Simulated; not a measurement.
## What other settings do to the phonons of HfSi (model cell, started as zinc blende)

Which inputs matter for the phonons of HfSi (model cell, started as zinc blende), and which break the run?

Method: DFT r2SCAN, scalar-relativistic, plane waves, PAW.

The structure was built from a prototype and need not be the compound's stable phase.

## Step 1: Starting point

Symmetry: F-43m, No. 216, cubic system. Conventional cell: a = 6.048 Å, b = 6.048 Å, c = 6.048 Å, α = 90.00°, β = 90.00°, γ = 90.00°. Nearest to Hf lie 4 Si at 2.62 Å. Nearest to Si lie 4 Hf at 2.62 Å. Farther neighbours are not listed.

As a file:

```cif
data_structure
_symmetry_space_group_name_H-M 'F-43m'
_symmetry_Int_Tables_number 216
_cell_length_a 6.0481
_cell_length_b 6.0481
_cell_length_c 6.0481
_cell_angle_alpha 90.000
_cell_angle_beta 90.000
_cell_angle_gamma 90.000
_cell_volume 221.24
loop_
_atom_site_label
_atom_site_type_symbol
_atom_site_symmetry_multiplicity
_atom_site_Wyckoff_symbol
_atom_site_fract_x
_atom_site_fract_y
_atom_site_fract_z
_atom_site_occupancy
Hf1 Hf 4 a 0.00000 0.00000 0.00000 1
Si1 Si 4 d 0.25000 0.25000 0.75000 1
```

## Step 2: Zone-centre response

The cell comes from relaxations at this level that are not shown. The zone centre comes first: it holds the modes that light can see, as far as symmetry allows. The response to a homogeneous field gives the Born charges and the dielectric tensor.

input.yaml

```yaml
crystal:
  lattice:
    - [0.0, 3.0240707983, 3.0240707983]
    - [3.0240707983, 0.0, 3.0240707983]
    - [3.0240707983, 3.0240707983, 0.0]
  atoms:
    - { symbol: Hf, position: [0.0, 0.0, 0.0] }
    - { symbol: Si, position: [0.25, 0.25, 0.25] }
kpoints:
  mp_grid: { grid: [12, 12, 12] }
hamiltonian:
  xc: r2scan
scf:
  occupations: { method: fixed }
output:
  eigenvalues: true
phonons:
  method: dfpt
  dielectric: true
  rigid_motions: translations
```

On the command line:

```bash
$ dft run input.yaml --threads 4 --pin off --max-ram 7168MiB --backend cpu --events-out ev --progress --plain --runs-dir out
```

Numbers of over 12 decimals in the logs are rounded to 6 here.

The program printed:

```text
Engine: dft, x86_64-unknown-linux-gnu
Pseudopotentials: kind: paw
Pseudopotential: Hf, paw, valence charge 26, recommended cutoff 500 eV (meta_gga), Hf.paw
Pseudopotential: Si, paw, valence charge 4, recommended cutoff 500 eV (meta_gga), Si.paw
Functional definition: r2SCAN
  parameter k0 = 0.174
  parameter k1 = 0.065
  parameter a1 = 4.9479
  exchange = r2scan_x(k0 = k0, k1 = k1, a1 = a1)
  correlation = r2scan_c
Crystal: 2 atoms, lattice volume = 55.310 Å³
Basis set: ecut = 500 eV, 1411 PW (Γ), exchange–correlation on 160×160×160 points (125 copies of the dense FFT grid, shifted against one another)
Bands: 19, of which v1, the nominal top of the filled ones, is band 15 counted from 1 (14 counted from 0)
Symmetry: 24 space group operations
k-points: 280 of 1728 (irreducible under 4 space group operations, time reversal used)
Non-local potential: Hf, projectors of the file, l = 0: 3, l = 1: 2, l = 2: 2, l = 3: 3
Non-local potential: Si, projectors of the file, l = 0: 2, l = 1: 2, l = 2: 2
PAW form: soft (Blöchl's): semilocal exchange-correlation on the pseudo side does not see the compensation charge
PAW frozen core: Hf, regenerated for the run's functional (the file was generated under x = pbe(κ = 0.804, μ = 0.219515), c = pbe(β = 0.066725))
PAW frozen core: Si, regenerated for the run's functional (the file was generated under x = pbe(κ = 0.804, μ = 0.219515), c = pbe(β = 0.066725))
PAW one-centre angular grid: Hf, 974 points (default); XC on 160 Gauss nodes
PAW one-centre angular grid: Si, 302 points (default); XC on 160 Gauss nodes
Initial density: superposition of atomic densities (neutral atoms: chi_scale 0, normalization atom), corrected by the library's trained network
Initial wavefunctions: pseudopotential atomic-orbital guess
Functional: x = r2scan, c = r2scan; τ floored in thin density (d = 2e-4 eV/Å³)
SCF iter   1: F=—  HF=-16371.208836 eV  |F-HF|=—  |Δ(HF+E_count)|=         —  Δρ=7.25e-3  dr2=3.86e-2  dr2_τ=3.27e-2  ethr=1.77e-3  ⟨swp⟩=5.0  Hψ=21363  notcnv=0  defer=506
preconditioner: auto → none  [insulator: Δε(μ)=0.372 eV  Ē_g=11.971 eV  n_scr=14 (ndim 8)  ℏωp=23.4 eV  f_vac=0.005  ε∞_Penn≈4.8]
SCF iter   2: F=—  HF=-16371.202974 eV  |F-HF|=—  |Δ(HF+E_count)|=   5.86e-3  Δρ=3.20e-3  dr2=5.05e-3  dr2_τ=1.27e-3  ethr=1.29e-4  ⟨swp⟩=2.0  Hψ=12330  notcnv=0  defer=550
SCF iter   3: F=—  HF=-16371.202429 eV  |F-HF|=—  |Δ(HF+E_count)|=   5.44e-4  Δρ=1.64e-3  dr2=1.20e-3  dr2_τ=1.74e-4  ethr=1.68e-5  ⟨swp⟩=2.1  Hψ=10104  notcnv=0  defer=554
SCF iter   4: F=—  HF=-16371.202650 eV  |F-HF|=—  |Δ(HF+E_count)|=   2.21e-4  Δρ=7.66e-4  dr2=3.68e-4  dr2_τ=2.00e-5  ethr=4.01e-6  ⟨swp⟩=3.0  Hψ=9802  notcnv=0  defer=558
SCF iter   5: F=—  HF=-16371.202689 eV  |F-HF|=—  |Δ(HF+E_count)|=   3.91e-5  Δρ=1.45e-4  dr2=9.89e-6  dr2_τ=8.74e-7  ethr=1.23e-6  ⟨swp⟩=2.0  Hψ=6648  notcnv=0  defer=484
SCF iter   6: F=—  HF=-16371.202691 eV  |F-HF|=—  |Δ(HF+E_count)|=   2.02e-6  Δρ=2.45e-5  dr2=1.46e-7  dr2_τ=2.23e-8  ethr=3.30e-8  ⟨swp⟩=2.3  Hψ=8807  notcnv=0  defer=7
SCF iter   7: F=—  HF=-16371.202692 eV  |F-HF|=—  |Δ(HF+E_count)|=   2.68e-7  Δρ=2.77e-6  dr2=4.50e-9  dr2_τ=2.75e-10  ethr=4.85e-10  ⟨swp⟩=2.0  Hψ=8912  notcnv=0
SCF iter   8: F=—  HF=-16371.202692 eV  |F-HF|=—  |Δ(HF+E_count)|=  5.88e-10  Δρ=9.12e-7  dr2=2.56e-10  dr2_τ=9.49e-11  ethr=1.50e-11  ⟨swp⟩=2.0  Hψ=8857  notcnv=0
SCF iter   9: F=-16371.202692 eV  HF=-16371.202692 eV  |F-HF|=1.82e-12  |Δ(HF+E_count)|=  2.58e-10  Δρ=1.09e-7  dr2=5.11e-12  dr2_τ=7.55e-13  ethr=1.00e-12  ⟨swp⟩=7.0  Hψ=31200  notcnv=0
SCF 1 converged in 9 iterations: F = -16371.202692 eV  dr2 = 5.11e-12
  greatest PAW one-centre occupation: 0.998 electrons in one spin orbital (limit 2), on the Hf atom at site 0 (counted from 0), in its partial waves of l = 3
NSCF: frozen V_eff on 11 k-points
DFPT response loops at Γ: preconditioner auto → none (the input reference at scf.mixing.eps_inf says where Resta's filter doesn't serve); β = 0.50; Broyden in place of MSR1
── the response to a field inside a basis, on 12×12×12 k-points: an SCF that follows is theirs, and a resumed run solves both again ──
Bands: 16, of which v1, the nominal top of the filled ones, is band 15 counted from 1 (14 counted from 0)
k-points: 182 of 1728 (irreducible under 6 space group operations, time reversal used)
Initial density: handed on by an earlier stage of this run
Initial wavefunctions: pseudopotential atomic-orbital guess (no wavefunctions were taken with the density)
Eigensolver: Dense (182 Hₖ)
SCF iter   1: F=—  HF=-16371.198907 eV  |F-HF|=—  |Δ(HF+E_count)|=         —  Δρ=5.92e-5  dr2=3.34e-7  dr2_τ=6.03e-7  ethr=1.00e-1
preconditioner: auto → none  [insulator: Δε(μ)=0.343 eV  Ē_g=10.077 eV  n_scr=14 (ndim 8)  ℏωp=23.4 eV  f_vac=0.017  ε∞_Penn≈6.4]
SCF iter   2: F=-16371.198908 eV  HF=-16371.198908 eV  |F-HF|=2.42e-7  |Δ(HF+E_count)|=   1.04e-6  Δρ=2.90e-5  dr2=7.36e-8  dr2_τ=3.23e-8  ethr=1.11e-9
SCF 1 converged in 2 iterations: F = -16371.198908 eV  dr2 = 7.36e-8
DFPT response loops at Γ: mixed as the last ones told, above
WARN: field response: ε∞ stands inside a basis, on 12×12×12 points; the force constants stand on the 12×12×12 k-mesh, whose period is 12.24 times the interband length at k = (0.0000, 0.4167, 0.4167), direct gap 0.486 eV, under 14: take them and everything formed from them as unconverged, and compare with a denser kpoints.mp_grid
SCF converged after 9 iterations
Free energy (F): -16371.202692 eV
Harris-Foulkes:  -16371.202692 eV  (|F-HF|=1.82e-12)
Internal energy: -16371.202692 eV  (E = F + TS)
E sigma→0 (E₀):  -16371.202692 eV
Fermi energy:    8.785057 eV
--- Per-component energies (eV) ---
  E_band       = -250.736445
  E_kinetic    = 460.392261
  E_local      = -7074.748072  (includes V_loc(G=0)·N_el)
  E_nonlocal   = -1222.769465
  E_hartree    = 3244.316958
  E_xc         = -332.719619
  E_vxc        = -339.564298  (∫ρ·V_xc dr)
  E_paw        = -7470.483135  (= ΣΔE_a)
  E_vpaw       = 1421.216931  (= ΣTr[D̂ρ^β])
  E_aug_tail   = 0.000004  (compensation charges beyond the density's cutoff)
  E_vtau       = 16.102262  (kinetic-family band-sum trace: ∫τ·v_τ [+ j·A + Jᵃ·Aᵃ] dr)
  E_ewald      = -3975.436712
  E_core_change = 0.245089  (= ΣΔE_core)
  E_smearing   = -0.000000  (= −TS)
  E_closure    = 0.000000  (closes the sum)
  Σ components = -16371.202692   (vs F -16371.202692, Δ=0.00e0)
--- Band table (eV; the first three rows and the last of 280) ---
  k-point 0: bands = [... 11 lower, 0.3941, 7.5276, 7.5276, 7.5276, 10.8311, 10.8311, 13.5700, 16.0765]
  k-point 1: bands = [... 11 lower, 0.4724, 7.4024, 7.5644, 7.5644, 10.7913, 10.7913, 13.8014, 15.5972]
  k-point 2: bands = [... 11 lower, 0.6967, 7.0921, 7.6599, 7.6599, 10.7216, 10.7216, 14.1530, 14.7240]
  k-point 279: bands = [... 11 lower, 2.4446, 6.7510, 6.8445, 8.6358, 9.1925, 10.8003, 11.6290, 12.5080]
--- Phonons (Γ-DFPT): 2 representative perturbations + reference, on 280 of 1728 k-points (Σ response iterations 13) ---
  k mesh reduced under 4 symmetry operations, with k and −k counted as one. Each operation leaves every solved perturbation unchanged. A smaller set is not considered because the functional reads the kinetic-energy density
  ASR residual: 4.438e-5 → 0.000e0 eV/Å²; symmetrization residual: 4.672e-6 eV/Å²
  ASR residual per site (eV/Å²): 4.44e-5 1.67e-5
  Γ frequencies (cm⁻¹): 0.00 0.00 0.00 305.89 305.89 305.89
  ε∞ (high-frequency dielectric tensor):
       20.779501    -0.000000     0.000000
       -0.000000    20.779501    -0.000000
        0.000000    -0.000000    20.779501
  ε⁰ (static dielectric tensor: ions relaxed, cell fixed):
       27.588212     0.000000    -0.000000
        0.000000    27.588212    -0.000000
       -0.000000    -0.000000    27.588212
  ε⁰ − ε∞ (ionic part):
        6.808712     0.000000    -0.000000
        0.000000     6.808712    -0.000000
       -0.000000    -0.000000     6.808712
  softest optical mode at Γ: 305.89 cm⁻¹; the repairs (sum rule, projections) moved no ω² at Γ by more than (0.66 cm⁻¹)²
  Born effective charges Z* (e; rows j = field, columns β = displacement):
    site 0:
         4.16860    0.00000   -0.00000
         0.00000    4.16860    0.00000
        -0.00000    0.00000    4.16860
    site 1:
        -4.16860   -0.00000    0.00000
        -0.00000   -4.16860   -0.00000
         0.00000   -0.00000   -4.16860
  Z* charge neutrality: 1.685e-3 e pre-enforcement
  solved inside a basis spanned on kpoints, on 12×12×12 k-points, its susceptibility summed on 16×16×16: ε∞ is read to err by 9.2e-2, Z* by 3.2e-2 e (field_mesh: kpoints solves on kpoints); Z* is corrected for what the basis lacks
  optical modes at Γ without the LO–TO term, one row a degenerate level:
      ω (cm⁻¹)  modes    IR ((D/Å)²/amu)
        305.89      3            49.5625
  optical modes at Γ + LO–TO along q̂ = [1.0000, 0.0000, 0.0000]:
      ω (cm⁻¹)  modes    IR ((D/Å)²/amu)
        305.89      2            33.0417
        352.46      1            16.5208
  optical modes at Γ + LO–TO along q̂ = [0.0000, 1.0000, 0.0000]:
      ω (cm⁻¹)  modes    IR ((D/Å)²/amu)
        305.89      2            33.0417
        352.46      1            16.5208
  optical modes at Γ + LO–TO along q̂ = [0.0000, 0.0000, 1.0000]:
      ω (cm⁻¹)  modes    IR ((D/Å)²/amu)
        305.89      2            33.0417
        352.46      1            16.5208
```

The job ended after 78 s (4 threads of AMD EPYC 9R45, shared host; peak memory 2.5 GiB).

Numbers from this step:

- gap on the k-mesh: 0.3160 eV
- volume per atom: 27.66 Å³
- sum-rule residual before enforcement: 4.44e-5 eV/Å²
- miss of the charge sum rule: 0.001685 e
- estimated error of the dielectric tensor: 0.09210
- estimated error of the Born charges: 0.03216 e
- point group: -43m
- highest optical mode at the zone centre (no LO-TO term): 305.9 cm⁻¹
- lowest optical zone-centre mode: 305.9 cm⁻¹
- mean high-frequency dielectric constant: 20.78
- largest Born charge (third of the trace): 4.169 e
- mean static dielectric constant: 27.59
- top of the zone-centre spectrum with the field: 352.5 cm⁻¹

Without the LO-TO term. Patterns of degenerate modes are one choice out of their space. The modes at Γ (shares of kinetic energy by element, %):

| mode | frequency (cm⁻¹) | symmetry | Hf % | Si % |
| --- | --- | --- | --- | --- |
| 1 | 0.0 | acoustic | 86 | 14 |
| 2 | 0.0 | acoustic | 86 | 14 |
| 3 | 0.0 | acoustic | 86 | 14 |
| 4 | 305.9 | T2 | 14 | 86 |
| 5 | 305.9 | T2 | 14 | 86 |
| 6 | 305.9 | T2 | 14 | 86 |

Displacements in mode 4 (305.9 cm⁻¹), the largest set to 1:
```
Hf1 -0.01 -0.16  0.00
Si2  0.05  1.00  0.00
```

Before it was imposed, the acoustic sum rule was missed by 4.4e-5 eV/Å² and the charge sum rule by 0.0017 e. Small misses are needed for a sound result but don't prove that mesh and cutoff are converged. The lowest optical mode is real, 306 cm⁻¹.

The log warns of the k mesh: “the force constants stand on the 12×12×12 k-mesh, whose period is 12.24 times the interband length at k = (0.0000, 0.4167, 0.4167), direct gap 0.486 eV, under 14: take them and everything formed from them as unconverged”.

## Step 3: Response at finite wavevector

Stability and thermal properties need the whole zone. Linear response on a 4×4×4 q mesh gives force constants as far as a supercell of that size would, and the tensors from the zone-centre run are typed in so that the long-range dipole term is interpolated apart.

input.yaml, the sections that differ from step 2:

```yaml
phonons:
  method: dfpt
  qmesh: [4, 4, 4]
  temperatures: { t_max: 1000, t_step: 50 }
  qpath:
    path:
      - [[0.0, 0.0, 0.0], [-0.5, -0.5, 0.0], [-0.375, -0.375, 0.25]]
      - [[-0.375, 0.0, 0.375], [0.0, 0.0, 0.0], [0.0, 0.0, 0.5], [-0.5, -0.25, 0.25], [-0.5, -0.5, 0.0]]
    npoints: 10
  non_analytic_term:
    high_frequency_dielectric_tensor: [[20.7795, 0.0, 0.0], [0.0, 20.7795, 0.0], [0.0, 0.0, 20.7795]]
    born_effective_charges:
      - { species: Hf, tensor: [[4.1686, 0.0, 0.0], [0.0, 4.1686, 0.0], [0.0, 0.0, 4.1686]] }
      - { species: Si, tensor: [[-4.1686, 0.0, 0.0], [0.0, -4.1686, 0.0], [0.0, 0.0, -4.1686]] }
    source: "zone-centre run at this cell"
# crystal, kpoints, hamiltonian, scf, output: as in step 2
```

The program printed:

```text
Warning: phonons: the dynamical matrix that this run interpolates holds no multipole term above the dipole-dipole one, and a site of this crystal is no centre of inversion, so its interpolated transverse optical and acoustic branches and sound speeds can stay off near Gamma, and the density of states and the thermodynamics with them. What a run solves at a wave vector of phonons.qpoints, Gamma apart, where the deck admits one, is free of this, and under fd what a larger phonons.supercell samples
[...]
Crystal: 2 atoms, lattice volume = 55.310 Å³
Basis set: ecut = 500 eV, 1411 PW (Γ), exchange–correlation on 160×160×160 points (125 copies of the dense FFT grid, shifted against one another)
Bands: 19, of which v1, the nominal top of the filled ones, is band 15 counted from 1 (14 counted from 0)
Symmetry: 24 space group operations
k-points: 280 of 1728 (irreducible under 4 space group operations, time reversal used)
[...]
SCF iter   1: F=—  HF=-16371.208836 eV  |F-HF|=—  |Δ(HF+E_count)|=         —  Δρ=7.25e-3  dr2=3.86e-2  dr2_τ=3.27e-2  ethr=1.77e-3  ⟨swp⟩=5.0  Hψ=21363  notcnv=0  defer=506
[...]
SCF iter   9: F=-16371.202692 eV  HF=-16371.202692 eV  |F-HF|=1.82e-12  |Δ(HF+E_count)|=  2.56e-10  Δρ=1.09e-7  dr2=5.11e-12  dr2_τ=7.55e-13  ethr=1.00e-12  ⟨swp⟩=5.3  Hψ=32696  notcnv=0
SCF 1 converged in 9 iterations: F = -16371.202692 eV  dr2 = 5.11e-12
[...]
NSCF: frozen V_eff on 72 k-points
[...]
DFPT response loops at q = (0, 0, 0.25) (fractional): preconditioner auto → Resta (q_TF=auto, 2.464 Å⁻¹)  ε∞=13.8 (no band partly filled); β = 1.00, the filter's whole step (`scf.mixing.beta` (0.50) is not read by the response loops at its default; to damp them type it under 1.00, their step now; it binds the ground state too); Broyden in place of MSR1
[...]
SCF converged after 9 iterations
Free energy (F): -16371.202692 eV
[...]
Internal energy: -16371.202692 eV  (E = F + TS)
E sigma→0 (E₀):  -16371.202692 eV
Fermi energy:    8.785057 eV
[...]
--- Band table (eV; the first three rows and the last of 280) ---
  k-point 0: bands = [... 11 lower, 0.3941, 7.5276, 7.5276, 7.5276, 10.8311, 10.8311, 13.5700, 16.0765]
  k-point 1: bands = [... 11 lower, 0.4724, 7.4024, 7.5644, 7.5644, 10.7913, 10.7913, 13.8014, 15.5972]
  k-point 2: bands = [... 11 lower, 0.6967, 7.0921, 7.6599, 7.6599, 10.7216, 10.7216, 14.1530, 14.7240]
  k-point 279: bands = [... 11 lower, 2.4446, 6.7510, 6.8445, 8.6358, 9.1925, 10.8003, 11.6290, 12.5080]
[...]
ASR residual: 4.438e-5 → 0.000e0 eV/Å²; symmetrization residual: 4.658e-6 eV/Å²
  ASR residual per site (eV/Å²): 4.44e-5 1.67e-5
  Γ frequencies (cm⁻¹): 0.00 0.00 0.00 305.89 305.89 305.89
--- Phonons (arbitrary-q DFPT): 8 irreducible q on the 4×4×4 mesh ---
  q = [0.0000, 0.0000, 0.0000] (star 1, of the zone-centre solve; hermiticity 1.12e-6, symmetrization 8.72e-13): -0.00 0.00 0.00 305.89 305.89 305.89
  q = [0.0000, 0.0000, 0.2500] (star 8, 2 solved perturbations on 936 of 1728 k-point pairs; hermiticity 1.82e-7, symmetrization 4.30e-12): -3.29 -3.29 77.78 300.68 300.68 345.21
[...]
q = [0.0000, 0.2500, 0.2500] (star 6, 4 solved perturbations in 1608 linear systems a pass and spin channel, the states on 510 of 1728 k-point pairs; hermiticity 2.59e-6, symmetrization 2.42e-13): 17.77 17.77 83.53 292.48 292.48 345.90
[...]
sum rule: each row above includes the acoustic sum rule's correction from the zone centre's row sums; it moved no ω² by more than (0.40 cm⁻¹)²
  mesh force constants: q→R imaginary residual 2.37e-18; ASR residual 4.438e-5 → 0.000e0 eV/Å²; symmetrization residual 5.329e-15 eV/Å²
  interpolated dispersion: 63 rows × 6 modes
  density of states and harmonic sums: on the 20×20×20 q-mesh, interpolated from the force constants of a 4×4×4 supercell (with the dipole–dipole term of supplied tensors)
  largest difference from the sums on the solved wave vectors: F 5.32e-2 eV, S 6.77e-5 and C_V 1.45e-5 eV/K
  zero-point energy: 0.066615 eV/cell   skipped modes (ω ≤ 0): 53, of them read as no rigid motion or as one in doubt: 50 (1.285e-1 modes/cell left out, lowest -16.87 cm⁻¹)   left out of the sums: 2.15e-2 of the cell's modes: C_V's classical limit lies that fraction below 3 k_B per atom; for a crystal, a wire or a layer, F and S can be off by more, and a phonons.interpolated_qmesh denser along its periods is the remedy for the sampling
```

Elapsed: 16 min, on 4 threads; peak memory 5.3 GiB.

This step gave:

```
lowest frequency on the path                            : -16.96 cm⁻¹
highest frequency on the path or at a solved wavevector : 352.5 cm⁻¹
lowest mode on the q mesh (acoustic modes at Γ apart)   : -3.29 cm⁻¹
```

Frequencies (cm⁻¹) solved at each irreducible wavevector; negative means imaginary. Frequencies by wavevector, by row:

| q in reciprocal lattice units | star | mode 1 | mode 2 | mode 3 | mode 4 | mode 5 | mode 6 |
| --- | --- | --- | --- | --- | --- | --- | --- |
| 0 0 0 | 1 | 0 | 0 | 0 | 305.9 | 305.9 | 305.9 |
| 0 0 0.25 | 8 | -3.3 | -3.3 | 77.8 | 300.7 | 300.7 | 345.2 |
| 0 0 -0.5 | 4 | 19.2 | 19.2 | 111.7 | 296.5 | 296.5 | 330.6 |
| 0 0.25 0.25 | 6 | 17.8 | 17.8 | 83.5 | 292.5 | 292.5 | 345.9 |
| 0 0.25 -0.5 | 24 | 27.6 | 38.4 | 117.4 | 286.4 | 288.6 | 327.9 |
| 0 0.25 -0.25 | 12 | 17.9 | 40.3 | 108 | 291.7 | 293.5 | 331.4 |
| 0 -0.5 -0.5 | 3 | 31.7 | 31.7 | 131.1 | 278.3 | 278.3 | 322.4 |
| 0.25 -0.5 -0.25 | 6 | 39.5 | 42.5 | 124.7 | 275.6 | 286 | 322.3 |

Symmetry leaves 8 wavevectors to solve. The lowest mode among them, the acoustic zeros apart, lies at q = (0, 0, 0.25) and is slightly imaginary, 3.3i cm⁻¹, too near zero to call. Between them the interpolated path dips to 17i cm⁻¹.

## Step 4: Test: Raman by displacements

The change under test: Raman by displacements. Against the base run the input also has its own field response in place of the typed tensors and a cap on SCF iterations.

input.yaml, the sections that differ from step 3:

```yaml
scf:
  occupations: { method: fixed }
  max_iter: 60
phonons:
  method: fd
  dielectric: true
  rigid_motions: translations
  supercell: [1, 1, 1]
  raman: true
# crystal, kpoints, hamiltonian, output: as in step 3
```

The program printed:

```text
Error: invalid value for `phonons.raman`: set with method: fd — Raman tensors are formed of the response to a field inside a basis, which finite displacements do not solve; remove raman or use method: dfpt
```

Run time: 0.02 s. Hardware: 4 threads; peak memory 0.039 GiB.

The program refused the input before any cycle.

The program's message: “Error: invalid value for `phonons.raman`: set with method: fd — Raman tensors are formed of the response to a field inside a basis, which finite displacements do not solve; remove raman or use method: …”

The fault put into the input: Raman tensors asked of finite displacements.

(Continued in part 2 of 2.)

[Logs are printed without paths, hosts, clocks, repeated set-up lines and the standing remarks that a program may print on its own settings, such as how far it seeks lower states.]

[Hosts, paths, dates, database ids (printed as entryN), source tags and the programs' standing remarks are cut or masked in the printed files.]
